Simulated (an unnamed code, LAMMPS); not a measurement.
# Amorphous SiO1.8 (101 atoms): cost and accuracy of settings, part 2 of 3

Aim: see how far forces, energy, pressure and gap of amorphous SiO1.8 (101 atoms) move when the settings change, and what each change costs. A setting counts as converged where the r.m.s. difference of forces stays under 1 % of the r.m.s. force.

unnamed code; Kohn-Sham DFT, PBE, PAW (set soft_2), plane waves.

The cell: 36 Si and 65 O. The quench rate of 20 K/ps far exceeds what a furnace or splat quench reaches. The network of bonds at the start is that of the classical potential that made the cell. Only the Γ point is sampled, in a cell whose shortest periodic width is 12 Å.

So far. Step 3 (Plane-wave single point): The r.m.s. force component of 1.6 eV/Å and the pressure of 0.78 GPa set the scale for the differences below.

### 4. Support functions medium

The cell is solved in localised support functions. Besides, the program derives a nominal cutoff of 464 eV for this run, against the reference's 420.

This step: Kohn-Sham DFT, PBE, PAW (set soft_2), localised support functions (medium) (unnamed code).

input.yaml reads:

```yaml
crystal:
  lattice:
    - [11.5928, 0.0, 0.0]
    - [0.0, 11.5928, 0.0]
    - [0.0, 0.0, 11.5928]
  atoms:
    [... the 101 atom lines of step 3 ...]
kpoints:
  mp_grid: { grid: [1, 1, 1] }
hamiltonian:
  xc: pbe
scf:
  occupations: { method: gaussian, width: 0.025 }
  eigensolver: { kind: { support_functions: { accuracy: medium } } }
  max_iter: 150
output:
  forces: true
  stress: true
  populations: true
  dos:
    method: { smearing: { sigma: 0.1 } }
    de: 0.1
    projected: { site_lists: { O: [O], Si: [Si] } }
  eigenvalues: true
```

Started as:

```sh
> dft run input.yaml --threads 4 --pin off --max-ram 8192MiB --backend cpu --events-out ev --progress --plain --runs-dir out
```

Numbers of over 12 decimals in the logs are rounded to 6 here.

The program printed:

```text
Warning: scf.eigensolver.kind.support_functions: disabling space-group detection — the functions' gradient is summed over unrotated k-points, so no spatial operation reduces the k-mesh or symmetrises the density; time reversal is kept, so that k and −k are solved as one point where they differ and the mesh holds both, and exact exchange and, on two spinor components, a DFT+U term hold to it where the run has them: [...]
Warning: basis.ecutwfc = 464 eV, auto-derived: no grid that the accuracy of the support functions lays serves the files at the lower one that their records recommend; a deck with other species or settings can derive another value
settings of this run that can trade accuracy for cost: scf.eigensolver.kind.support_functions [...]
[...]
Crystal: 101 atoms, lattice volume = 1557.991 Å³
Basis set: ecut = 464 eV, 35513 PW (Γ), exchange–correlation on 180×180×180 points (8 copies of the dense FFT grid, shifted against one another)
Bands: 321, of which v1, the nominal top of the filled ones, is band 267 counted from 1 (266 counted from 0)
Symmetry: 1 space group operations
k-points: 1
[...]
SCF iter   1: F=—  HF=-59805.328934 eV  |F-HF|=—  |Δ(HF+E_count)|=         —  Δρ=1.07e-1  dr2=1.83e2  ethr=1.00e-1
[...]
SCF iter  15: F=—  HF=-59823.272806 eV  |F-HF|=—  |Δ(HF+E_count)|=   1.09e-3  Δρ=1.17e-5  dr2=3.74e-6  ethr=3.08e-9  κ⁻¹=1.1e-4(r=7)
SCF iter  16: F=-59823.274600 eV  HF=-59823.274601 eV  |F-HF|=1.93e-7  |Δ(HF+E_count)|=   1.79e-3  Δρ=6.10e-6  dr2=1.18e-6  ethr=7.00e-10
SCF 1 converged in 16 iterations: F = -59823.293216 eV  dr2 = 1.18e-6
[...]
output.dos: on the support functions the solved levels are converged up to 3.509 eV from the Fermi level, so that the curves end at 2.884 eV, below the run's highest bands: a larger scf.n_extra_bands or scf.max_iter (beside forces or a stress its default or more) can extend them
SCF converged after 16 iterations
Stability not checked: this state was not tested for a lower state beside it, because the mixer in use, unlike msr1, does not test its closes by its own steps (another_mixer; see scf.mixing.algorithm and scf.lower_state_search)
Free energy (F): -59823.293216 eV
[...]
Internal energy: -59823.293216 eV  (E = F + TS)
E sigma→0 (E₀):  -59823.293216 eV
Entropy (-TS):   -0.000000 eV (-0.000 meV/atom)
Fermi energy:    5.239596 eV
[...]
Σ components = -59823.293216   (vs F -59823.293216, Δ=0.00e0)
--- Forces (eV/Å), atoms counted from 1 ---
  atom   1  Si    -0.45555942    -0.67931812     0.76056711
  atom   2  Si     2.93192497     1.38335508     2.99748107
  atom   3  Si     0.45687397     0.12663744     1.17408525
  atom   4  Si     1.11913016     0.50938019    -0.84806764
[...]
atom 101  O      0.32902390    -0.32032365    -0.49215509
  max |Σ_I F_I| component: 2.96e-3 eV/Å
--- Stress (GPa, compression-positive) ---
       -1.225163      -0.988014      -2.649524
       -0.988015       1.091092       0.049540
       -2.649522       0.049539       2.488453
  P = ⅓ Tr σ = 0.7848 GPa (7.848 kbar)
--- Band table (eV) ---
[...]
--- Löwdin populations: 101 sites ---
  site symbol       q [e]
     0     Si      2.2335
     1     Si      2.4546
     2     Si      2.2626
[...]
100      O      6.7914
  spilling = 0.014430 (of n_electrons = 534.000000)
[...]
```

It took 3.7 min on 4 threads of Arm Neoverse V1, shared host; peak memory 4.1 GiB.

The program notes that the band table was not solved further than the SCF left it and it switched symmetry off.

Keys that differ from the reference: support_functions.accuracy = "medium" and scf.max_iter = 150.

Forces differ from the reference by 0.65 meV/Å r.m.s., 0.040 % of their size, well within a tolerance of 1 %; the energy by -4.7 meV/atom. It took 3.7 min and 16 cycles; the reference's time can't be set against it, since the two runs asked for unlike analyses. The two runs also began from different starting densities, which bears on cycles and time.

### 5. Functional BLYP

BLYP pairs Becke exchange with LYP correlation, a common choice for molecules and liquids; it tends to underbind solids.

This step: Kohn-Sham DFT, BLYP, PAW (set soft_2), plane waves (unnamed code).

Edit input.yaml of step 4 so:

```diff
@@ -10,7 +10,5 @@
 hamiltonian:
-  xc: pbe
+  xc: blyp
 scf:
   occupations: { method: gaussian, width: 0.025 }
-  eigensolver: { kind: { support_functions: { accuracy: medium } } }
-  max_iter: 150
 output:
```

The program printed:

```text
[...]
Crystal: 101 atoms, lattice volume = 1557.991 Å³
Basis set: ecut = 420 eV, 30551 PW (Γ), exchange–correlation on 160×160×160 points (8 copies of the dense FFT grid, shifted against one another)
Bands: 368, of which v1, the nominal top of the filled ones, is band 267 counted from 1 (266 counted from 0)
Symmetry: 1 space group operations
[...]
k-points: 1
[...]
SCF iter   1: F=—  HF=-60088.011587 eV  |F-HF|=—  |Δ(HF+E_count)|=         —  Δρ=1.79e-2  dr2=6.82e0  ethr=1.77e-3  ⟨swp⟩=6.0  Hψ=1756  notcnv=0  defer=49
[...]
SCF iter  13: F=—  HF=-60086.660336 eV  |F-HF|=—  |Δ(HF+E_count)|=   2.92e-7  Δρ=3.47e-6  dr2=3.57e-7  ethr=1.88e-10  ⟨swp⟩=2.0  Hψ=535  notcnv=0  defer=94
SCF iter  14: F=-60086.660336 eV  HF=-60086.660336 eV  |F-HF|=6.24e-9  |Δ(HF+E_count)|=   3.90e-8  Δρ=1.26e-6  dr2=5.66e-8  ethr=1.87e-11  ⟨swp⟩=14.0  Hψ=2239  notcnv=0
SCF 1 converged in 14 iterations: F = -60086.660336 eV  dr2 = 5.66e-8
[...]
SCF converged after 14 iterations
Free energy (F): -60086.660336 eV
[...]
Internal energy: -60086.660335 eV  (E = F + TS)
E sigma→0 (E₀):  -60086.660336 eV
Entropy (-TS):   -0.000000 eV (-0.000 meV/atom)
Fermi energy:    5.551409 eV
[...]
Σ components = -60086.660336   (vs F -60086.660336, Δ=0.00e0)
--- Forces (eV/Å), atoms counted from 1 ---
  atom   1  Si    -0.47850423    -0.74395282     0.81458534
  atom   2  Si     2.98924192     1.41412738     3.00974518
  atom   3  Si     0.48158789     0.15266762     1.10184169
  atom   4  Si     1.10173526     0.56613368    -0.83550803
[...]
atom 101  O      0.34216127    -0.32890010    -0.50248193
  max |Σ_I F_I| component: 1.03e-4 eV/Å
--- Stress (GPa, compression-positive) ---
        0.360468      -0.927771      -2.764923
       -0.927770       2.647896       0.039438
       -2.764925       0.039444       4.040170
  P = ⅓ Tr σ = 2.3495 GPa (23.495 kbar)
--- Band table (eV) ---
[...]
--- Löwdin populations: 101 sites ---
  site symbol       q [e]
     0     Si      2.2134
     1     Si      2.4328
     2     Si      2.2396
[...]
100      O      6.8049
  spilling = 0.014132 (of n_electrons = 534.000000)
```

Elapsed: 27 s, on 4 threads; peak memory 1.8 GiB.

Forces differ from the reference by 59 meV/Å r.m.s., 3.7 % of their size; the pressure by +1.6 GPa and the gap by +0.0083 eV.

### 6. RPW86 exchange with PBE correlation+rVV10

The model changes to rPW86 exchange with PBE correlation+rVV10: the semilocal functional is swapped along with the treatment of dispersion, so the differences belong to both.

This step: Kohn-Sham DFT, rPW86 exchange with PBE correlation+rVV10, PAW (set soft_2), plane waves (unnamed code).

Edit input.yaml of step 5 so:

```diff
@@ -10,3 +10,4 @@
 hamiltonian:
-  xc: blyp
+  xc: { exchange: rpw86, correlation: pbe }
+  dispersion: rvv10
 scf:
```

The program printed:

```text
[...]
Crystal: 101 atoms, lattice volume = 1557.991 Å³
Basis set: ecut = 420 eV, 30551 PW (Γ), exchange–correlation on 180×180×180 points (8 copies of the dense FFT grid, shifted against one another)
Bands: 368, of which v1, the nominal top of the filled ones, is band 267 counted from 1 (266 counted from 0)
Symmetry: 1 space group operations
[...]
k-points: 1
[... 3 lines on functional and potentials left out ...]
rVV10 density: all electrons in the spheres
[...]
SCF iter   1: F=—  HF=-60535.210723 eV  |F-HF|=—  |Δ(HF+E_count)|=         —  Δρ=1.37e-2  dr2=5.04e0  ethr=1.77e-3  ⟨swp⟩=6.0  Hψ=1756  notcnv=0  defer=48
[...]
SCF iter  14: F=—  HF=-60534.293529 eV  |F-HF|=—  |Δ(HF+E_count)|=   3.75e-7  Δρ=2.20e-6  dr2=1.85e-7  ethr=2.44e-10  ⟨swp⟩=2.0  Hψ=296  notcnv=0  defer=91
SCF iter  15: F=-60534.293529 eV  HF=-60534.293529 eV  |F-HF|=8.94e-8  |Δ(HF+E_count)|=   2.97e-7  Δρ=8.06e-7  dr2=2.34e-8  ethr=1.87e-11  ⟨swp⟩=15.0  Hψ=2054  notcnv=0
SCF 1 converged in 15 iterations: F = -60534.293529 eV  dr2 = 2.34e-8
[...]
SCF converged after 15 iterations
Free energy (F): -60534.293529 eV
[...]
Internal energy: -60534.293529 eV  (E = F + TS)
E sigma→0 (E₀):  -60534.293529 eV
Entropy (-TS):   -0.000000 eV (-0.000 meV/atom)
Fermi energy:    5.110297 eV
[...]
Σ components = -60534.293529   (vs F -60534.293529, Δ=0.00e0)
--- Forces (eV/Å), atoms counted from 1 ---
  atom   1  Si    -0.49315514    -0.69211774     0.76736188
  atom   2  Si     2.96505384     1.35484679     2.95540263
  atom   3  Si     0.44560225     0.18075277     1.07678638
  atom   4  Si     1.10204464     0.48686389    -0.81908044
[...]
atom 101  O      0.32989161    -0.35604696    -0.52670133
  max |Σ_I F_I| component: 2.30e-4 eV/Å
--- Stress (GPa, compression-positive) ---
       -1.236904      -0.927572      -2.752947
       -0.927575       1.055952      -0.022193
       -2.752938      -0.022213       2.409125
  P = ⅓ Tr σ = 0.7427 GPa (7.427 kbar)
--- Band table (eV) ---
[...]
--- Löwdin populations: 101 sites ---
  site symbol       q [e]
     0     Si      2.2332
     1     Si      2.4487
     2     Si      2.2574
[...]
100      O      6.7950
  spilling = 0.014248 (of n_electrons = 534.000000)
```

Wall time 45 s (4 threads); peak memory 2.3 GiB.

Keys that differ from the reference: hamiltonian.dispersion = "rvv10", hamiltonian.xc removed, hamiltonian.xc.correlation = "pbe" and hamiltonian.xc.exchange = "rpw86".

Forces differ from the reference by 58 meV/Å r.m.s., 3.6 % of their size; the pressure by -0.041 GPa and the gap by +0.0092 eV. It took 45 s and 15 cycles; the reference's time can't be set against it, since the two runs asked for unlike analyses.

### 7. Functional r2SCAN (500 eV)

The meta-GGA r2SCAN uses the kinetic energy density as well as the density and its gradient. Besides, the cutoff goes from 420 to 500 eV.

This step: Kohn-Sham DFT, r2SCAN, PAW (set soft_2), plane waves (unnamed code).

input.yaml, the sections that differ from step 6:

```yaml
hamiltonian:
  xc: r2scan
output:
  forces: true
  stress: true
  populations: true
  dos:
    method: { smearing: { sigma: 0.08 } }
    de: 0.1
    projected: { site_lists: { O: [O], Si: [Si] } }
  eigenvalues: true
# crystal, kpoints, scf: as in step 6
```

The program printed:

```text
[...]
Crystal: 101 atoms, lattice volume = 1557.991 Å³
Basis set: ecut = 500 eV, 39607 PW (Γ), exchange–correlation on 360×360×360 points (64 copies of the dense FFT grid, shifted against one another)
Bands: 368, of which v1, the nominal top of the filled ones, is band 267 counted from 1 (266 counted from 0)
Symmetry: 1 space group operations
[...]
k-points: 1
[...]
SCF iter   1: F=—  HF=-60020.589860 eV  |F-HF|=—  |Δ(HF+E_count)|=         —  Δρ=1.27e-2  dr2=5.62e0  dr2_τ=7.34e0  ethr=1.77e-3  ⟨swp⟩=6.0  Hψ=1780  notcnv=0  defer=55
[...]
SCF iter  13: F=—  HF=-60022.496475 eV  |F-HF|=—  |Δ(HF+E_count)|=   4.10e-7  Δρ=3.41e-6  dr2=3.90e-7  dr2_τ=1.02e-8  ethr=9.71e-10  ⟨swp⟩=2.0  Hψ=282  notcnv=0  defer=94
SCF iter  14: F=-60022.496475 eV  HF=-60022.496475 eV  |F-HF|=2.87e-8  |Δ(HF+E_count)|=   2.83e-7  Δρ=1.56e-6  dr2=6.91e-8  dr2_τ=3.58e-9  ethr=1.87e-11  ⟨swp⟩=15.0  Hψ=2327  notcnv=0
SCF 1 converged in 14 iterations: F = -60022.496475 eV  dr2 = 6.91e-8
[...]
SCF converged after 14 iterations
Free energy (F): -60022.496475 eV
[...]
Internal energy: -60022.496459 eV  (E = F + TS)
E sigma→0 (E₀):  -60022.496467 eV
Entropy (-TS):   -0.000016 eV (-0.000 meV/atom)
Fermi energy:    5.278263 eV
[...]
Σ components = -60022.496475   (vs F -60022.496475, Δ=0.00e0)
--- Forces (eV/Å), atoms counted from 1 ---
  atom   1  Si    -0.48643958    -0.71804129     0.85615420
  atom   2  Si     3.09742955     1.44845722     3.27544650
  atom   3  Si     0.52316140     0.09789364     1.32209731
  atom   4  Si     1.21811933     0.67304302    -0.89912905
[...]
atom 101  O      0.20649574    -0.06344530    -0.39240202
  max |Σ_I F_I| component: 1.08e-4 eV/Å
--- Stress (GPa, compression-positive) ---
       -6.082572      -1.133579      -2.606358
       -1.133578      -3.133436       0.215622
       -2.606359       0.215624      -1.891013
  P = ⅓ Tr σ = -3.7023 GPa (-37.023 kbar)
--- Band table (eV) ---
[...]
--- Löwdin populations: 101 sites ---
  site symbol       q [e]
     0     Si      2.1634
     1     Si      2.3872
     2     Si      2.1892
[...]
100      O      6.8263
  spilling = 0.014518 (of n_electrons = 534.000000)
```

Wall time 77 s (4 threads); peak memory 4.2 GiB; 5 min of CPU time.

Forces differ from the reference by 172 meV/Å r.m.s., 11 % of their size; the pressure by -4.5 GPa and the gap by -0.029 eV. It took 77 s and 14 cycles; the reference's time can't be set against it, since the two runs asked for unlike analyses.

### 8. Other settings

Changed here: scf.occupations.method = "methfessel_paxton" and scf.occupations.width = 0.1.

This step: Kohn-Sham DFT, PBE, PAW (set soft_2), plane waves (unnamed code).

input.yaml, the sections that differ from step 7:

```yaml
hamiltonian:
  xc: pbe
scf:
  occupations: { method: methfessel_paxton, width: 0.1 }
output:
  forces: true
  stress: true
  populations: true
  dos:
    method: { smearing: { sigma: 0.15 } }
    de: 0.1
    projected: { site_lists: { O: [O], Si: [Si] } }
  eigenvalues: true
# crystal, kpoints: as in step 7
```

The program printed:

```text
[...]
Crystal: 101 atoms, lattice volume = 1557.991 Å³
Basis set: ecut = 420 eV, 30551 PW (Γ), exchange–correlation on 160×160×160 points (8 copies of the dense FFT grid, shifted against one another)
Bands: 368, of which v1, the nominal top of the filled ones, is band 267 counted from 1 (266 counted from 0)
Symmetry: 1 space group operations
[...]
k-points: 1
[...]
SCF iter   1: F=—  HF=-59823.443432 eV  |F-HF|=—  |Δ(HF+E_count)|=         —  Δρ=9.75e-3  dr2=4.09e0  ethr=1.77e-3  ⟨swp⟩=6.0  Hψ=1772  notcnv=0  defer=53
[...]
SCF iter  16: F=—  HF=-59822.801779 eV  |F-HF|=—  |Δ(HF+E_count)|=   1.92e-8  S|Δr|=    0.00e0  Δρ=2.53e-6  dr2=2.06e-7  ethr=9.63e-11  ⟨swp⟩=3.0  Hψ=516  notcnv=0  defer=88
SCF iter  17: F=-59822.801779 eV  HF=-59822.801779 eV  |F-HF|=2.34e-8  |Δ(HF+E_count)|=   1.69e-9  S|Δr|=    0.00e0  Δρ=1.14e-6  dr2=4.02e-8  ethr=1.87e-11  ⟨swp⟩=15.0  Hψ=2038  notcnv=0
SCF 1 converged in 17 iterations: F = -59822.801779 eV  dr2 = 4.02e-8
[...]
SCF converged after 17 iterations
[...]
Free energy (F): -59822.801779 eV
[...]
Internal energy: -59822.824412 eV  (E = F + TS)
E sigma→0 (E₀):  -59822.807437 eV
Entropy (-TS):   0.022633 eV (0.224 meV/atom)
Fermi energy:    5.252205 eV
Step filling:    the computed levels leave a gap of 0.1653 eV = 1.7 smearing widths at the electron count; against every level under it full and every level over it empty, smearing changes F+E_penalty+E_count by +15.023 meV and its σ→0 estimate by +9.365 meV
[...]
Σ components = -59822.801779   (vs F -59822.801779, Δ=0.00e0)
--- Forces (eV/Å), atoms counted from 1 ---
  atom   1  Si    -0.44691233    -0.67350693     0.75381734
  atom   2  Si     2.93134211     1.38476896     2.99204657
  atom   3  Si     0.45148648     0.11738005     1.18296345
  atom   4  Si     1.12040172     0.50447156    -0.84303032
[...]
atom 101  O      0.33047664    -0.32272754    -0.49345351
  max |Σ_I F_I| component: 6.28e-5 eV/Å
--- Stress (GPa, compression-positive) ---
       -1.202357      -0.992086      -2.646282
       -0.992086       1.095638       0.053204
       -2.646281       0.053201       2.481964
  P = ⅓ Tr σ = 0.7917 GPa (7.917 kbar)
--- Band table (eV) ---
[...]
--- Löwdin populations: 101 sites ---
  site symbol       q [e]
     0     Si      2.2329
     1     Si      2.4550
     2     Si      2.2620
[...]
100      O      6.7919
  spilling = 0.014399 (of n_electrons = 534.000000)
```

Wall time 28 s (4 threads); peak memory 1.9 GiB; 1.8 min of CPU time.

Forces differ from the reference by 17 meV/Å r.m.s., 1.0 % of their size, over a tolerance of 1 %; the energy by +0.14 meV/atom.

### 9. The ladder side by side

Differences are against the plane-wave reference (Kohn-Sham DFT, PBE, PAW (set soft_2), plane waves), whose r.m.s. force component is 1.61 eV/Å. Energies are set beside the reference only for runs with its functional, potentials and electron count. Times are for 4 threads of Arm Neoverse V1, shared host. The reference's time includes ELF and grids, which some other runs skip.

| run | Δ force, r.m.s. (meV/Å) | share of r.m.s. force (%) | Δ energy (meV/atom) | Δ pressure (GPa) | Δ gap (eV) | cycles | time | host memory (GiB) |
| --- | --- | --- | --- | --- | --- | --- | --- | --- |
| reference | - | - | - | - | - | 15 | 30 s | 1.8 |
| support functions medium | 0.651 | 0.0404 | -4.73 | 0.0013 | -2.0e-4 | 16 | 3.7 min | 4.1 |
| functional BLYP | 59.0 | 3.66 | - | 1.57 | 0.0083 | 14 | 27 s | 1.8 |
| rPW86 exchange with PBE correlation+rVV10 | 57.8 | 3.59 | - | -0.0408 | 0.0092 | 15 | 45 s | 2.3 |
| functional r2SCAN (500 eV) | 172 | 10.7 | - | -4.49 | -0.029 | 14 | 77 s | 4.2 |
| scf.occupations.method = "methfessel_paxton" and scf.occupations.width = 0.1 | 16.8 | 1.04 | 0.136 | 0.0082 | -6.0e-4 | 17 | 28 s | 1.9 |

[end of part 2 of 3]

[Logs are printed without paths, hosts, clocks, repeated set-up lines and the standing remarks that a program may print on its own settings, such as how far it seeks lower states.]

[Hosts, paths, dates, database ids (printed as entryN), source tags and the programs' standing remarks are cut or masked in the printed files.]
